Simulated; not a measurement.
**WSSe/WSSe (bilayer of trigonal-prismatic sheets): the gap up the ladder of methods**

Aim: the gap of WSSe/WSSe (bilayer of trigonal-prismatic sheets) at several levels of theory on one structure, with the time that each takes.

Program: an electronic-structure code. Level of theory: density functionals, hybrids and G0W0, plane waves, PAW. Results are calculated unless marked as measured.

Most raw output is cut from this account.

### 1. The structure

The cell holds 6 atoms: 2 W, 2 S and 2 Se. Its edges and angles: a = 3.219 Å, b = 3.219 Å, c = 43.400 Å, α = 90.0°, β = 90.0°, γ = 120.0°. Regions: layer 1 (WSSe), 3 atoms (1 W, 1 S and 1 Se); layer 2 (WSSe), 3 atoms (1 W, 1 S and 1 Se). Vacuum lies along c.

The structure was relaxed with PBE-D3(BJ). At the settings of the band run the largest force is still 0.12 eV/Å. The runs that relaxed it are not among those shown. Spin-orbit coupling is left out unless a step names it. The Coulomb interaction is cut off across the vacuum.

### 2. PBE on the 9×9×1 mesh

The cheap functional maps the bands first; the places of the edges decide which points the dearer methods must see.

This step: DFT, PBE, plane waves, PAW; PAW set soft_1.

The input, input.yaml:

```yaml
crystal:
  lattice:
    - [3.218727622, 0.0, 0.0]
    - [-1.609363811, 2.7874998886, 0.0]
    - [0.0, 0.0, 43.4]
  atoms:
    - { symbol: W, position: [0.3333333333, 0.6666666667, 0.4232864037] }
    - { symbol: S, position: [0.6666666667, 0.3333333333, 0.4587960503] }
    - { symbol: Se, position: [0.6666666667, 0.3333333333, 0.3836754052] }
    - { symbol: W, position: [0.3333333333, 0.6666666667, 0.5807617583] }
    - { symbol: S, position: [0.6666666667, 0.3333333333, 0.6163245948] }
    - { symbol: Se, position: [0.6666666667, 0.3333333333, 0.541170119] }
  periodic: [true, true, false]
kpoints:
  mp_grid: { grid: [9, 9, 1] }
  band_path:
    path:
      - [0, 0, 0]
      - [0.5, 0, 0]
      - [0.3333333333333, 0.3333333333333, 0]
      - [0, 0, 0]
    npoints: 10
hamiltonian:
  xc: pbe
  pseudopotentials: { kind: paw, paw: { folder: soft_1 } }
scf:
  occupations: { method: fermi_dirac, width: 0.02 }
  n_extra_bands: 6
output:
  eigenvalues: true
  forces: true
  stress: true
  write_density: true
  write_potential: true
  elf: true
  volumetric_format: npy
```

The run is started by

```console
> dft run input.yaml --threads 4 --pin off --max-ram 17510MiB --backend cpu --events-out ev --progress --plain --runs-dir out
```

Wall time 16 s (4 threads of Arm Neoverse V1, shared host); peak memory 0.91 GiB; 63 s of CPU time.

This step gave:

```
filled bands                    : 36
gap                             : 1.094 eV
valence top at                  : K
conduction bottom at            : k = (0.167, 0.167, 0.000)
least direct gap                : 1.144 eV
cell height                     : 43.4 Å
thickness between outer atoms   : 10.10 Å
ionisation potential (top face) : 5.766 eV
electron affinity (top face)    : 4.672 eV
```

The gap is indirect, with the least direct gap 0.05 eV higher.

### 3. PBE+SOC on the 9×9×1 mesh

The many-body steps leave out spin-orbit coupling, so its effect is taken from a two-component run, with twice the bands.

This step: DFT, PBE with spin-orbit coupling, plane waves, PAW; PAW set soft_1.

input.yaml, the sections that differ from step 2:

```yaml
kpoints:
  mp_grid: { grid: [9, 9, 1] }
  band_path:
    path:
      - [0.0, 0.0, 0.0]
      - [0.5, 0.0, 0.0]
      - [0.3333333333, 0.3333333333, 0.0]
      - [0.1666666667, 0.1666666667, 0.0]
    npoints: 1
hamiltonian:
  xc: pbe
  pseudopotentials: { kind: paw_fr, paw: { folder: soft_1 } }
scf:
  occupations: { method: fermi_dirac, width: 0.02 }
  n_extra_bands: 12
magnetization:
  noncollinear: true
  spin_orbit: true
# crystal, output: as in step 2
```

Wall time 79 s (4 threads); peak memory 2.7 GiB.

This step gave:

```
gap                             : 0.7673 eV
valence top at                  : K
conduction bottom at            : k = (0.167, 0.167, 0.000)
least direct gap                : 0.8741 eV
cell height                     : 43.4 Å
thickness between outer atoms   : 10.10 Å
ionisation potential (top face) : 5.541 eV
electron affinity (top face)    : 4.773 eV
```

The gap stands −0.33 eV against PBE.

### 4. HSE06 on the 6×6×1 mesh

The screened hybrid is the usual rung above semilocal functionals: a quarter of exact exchange, cut off beyond a few ångström.

This step: DFT, HSE06, plane waves, PAW; PAW set soft_1.

input.yaml, as its differences from that of step 3:

```diff
@@ -14,3 +14,3 @@
 kpoints:
-  mp_grid: { grid: [9, 9, 1] }
+  mp_grid: { grid: [6, 6, 1] }
   band_path:
@@ -23,17 +23,8 @@
 hamiltonian:
-  xc: pbe
-  pseudopotentials: { kind: paw_fr, paw: { folder: soft_1 } }
+  xc: hse06
+  pseudopotentials: { kind: paw, paw: { folder: soft_1 } }
 scf:
-  occupations: { method: fermi_dirac, width: 0.02 }
-  n_extra_bands: 12
-magnetization:
-  noncollinear: true
-  spin_orbit: true
+  occupations: { method: fixed }
+  n_extra_bands: 6
 output:
   eigenvalues: true
-  forces: true
-  stress: true
-  write_density: true
-  write_potential: true
-  elf: true
-  volumetric_format: npy
```

Run time: 2.5 min. Hardware: 4 threads; peak memory 6.2 GiB.

This step gave:

```
gap                             : 1.599 eV
valence top at                  : K
conduction bottom at            : K
least direct gap                : 1.599 eV
ionisation potential (top face) : 6.170 eV
electron affinity (top face)    : 4.571 eV
```

The gap stands +0.50 eV against PBE, and the conduction bottom moves to (0.333, 0.333, 0.000).

### 5. G0W0@PBE, 6×6×1 mesh, 574 empty bands, screening to 75 eV, PAW set soft_1 files

Now the one-shot GW correction: screening in the RPA, then the self-energy of the levels asked for. This step takes PAW set soft_1 files.

This step: G0W0 on PBE, plane waves, PAW; PAW set soft_1.

input.yaml, as its differences from that of step 4:

```diff
@@ -15,11 +15,4 @@
   mp_grid: { grid: [6, 6, 1] }
-  band_path:
-    path:
-      - [0.0, 0.0, 0.0]
-      - [0.5, 0.0, 0.0]
-      - [0.3333333333, 0.3333333333, 0.0]
-      - [0.1666666667, 0.1666666667, 0.0]
-    npoints: 1
 hamiltonian:
-  xc: hse06
+  xc: pbe
   pseudopotentials: { kind: paw, paw: { folder: soft_1 } }
@@ -27,4 +20,8 @@
   occupations: { method: fixed }
-  n_extra_bands: 6
-output:
-  eigenvalues: true
+  convergence: { dr2_threshold: 1.0e-10 }
+gw:
+  n_empty_bands: 574
+  ecut_chi: 75.0
+  qp_bands: [v2, c2]
+  qp_kpoints: band_edges
+  screening: { model: contour_deformation }
```

The job ended after 13 min (4 threads; peak memory 7.4 GiB).

Numbers from this step:

* bands summed: 610
* plane waves in the screening matrix: 553
* G0W0 gap on the mesh: 1.649 eV
* k of the valence top: 0.3333, 0.3333, 0
* k of the conduction bottom: 0.1667, 0.1667, 0
* starting gap on the mesh: 1.098 eV
* least direct G0W0 gap on the computed points: 1.800 eV

The gap on the mesh goes from 1.10 eV to 1.65 eV, a correction of +0.55 eV. Between the two edge states, bare exchange in place of the xc potential would open the gap by 4.61 eV, and correlation takes back 4.06 eV.

### 6. All levels together

Times are wall times on 4 threads of Arm Neoverse V1, shared host, good to a factor of about two. G0W0 rows are gaps on the mesh, lowered by the amount that the mesh misses the start's edges, a rough step that assumes the same correction there, and left as they are where G0W0 moved an edge. Each GW time includes its own self-consistent start, and the row with a band path holds that path's cost.

| level | mesh | empty bands, cutoff | gap (eV) | least direct gap (eV) | time |
| --- | --- | --- | --- | --- | --- |
| PBE | 9×9×1 | - | 1.09 | 1.14 | 16 s |
| PBE+SOC | 9×9×1 | - | 0.77 | 0.87 | 79 s |
| HSE06 | 6×6×1 | - | 1.60 | 1.60 | 2.5 min |
| G0W0@PBE | 6×6×1 | 574, 75 eV | 1.65 | - | 13 min |

### 7. Summary of results

- PBE: 1.09 eV
- PBE+SOC: 0.77 eV
- HSE06: 1.60 eV
- G0W0@PBE: 1.65 eV (610 bands)
- how G0W0 is read: gap on the mesh, lowered by the amount that the mesh misses the start's edges, a rough step that assumes the same correction there
- known limits: not at the basis limit; coarse mesh for a sheet; no spin-orbit coupling

**Reading.** The lowest rung within 0.25 eV of G0W0@PBE is HSE06 (1.60 eV). Of the functionals, HSE06 lies nearest G0W0@PBE (−0.05 eV), at 0.19 times its time. Spin-orbit coupling changes the PBE gap by −0.33 eV; only rows marked SOC hold it. Bands and cutoff are finite, so the gap is not at the basis limit. The miss can reach some tenths of an eV and take either sign; the mesh is an error of its own. The mesh in the plane is coarse for a sheet; gap and any exciton binding can still move on denser ones.

[Paths, hosts, dates, memory and timing lines, banners, echoed tables and standing remarks are left out of the program output.]

[Logs are printed without paths, hosts, clocks, repeated set-up lines and the standing remarks that a program may print on its own settings, such as how far it seeks lower states.]

[Runs of the session that timed out or met a known fault of the program may be left out.]

[Cells called generated may have been cut or substituted from an entry of the Crystallography Open Database or the Materials Project.]

[Hosts, paths, dates, database ids (printed as entryN), source tags and the programs' standing remarks are cut or masked in the printed files.]
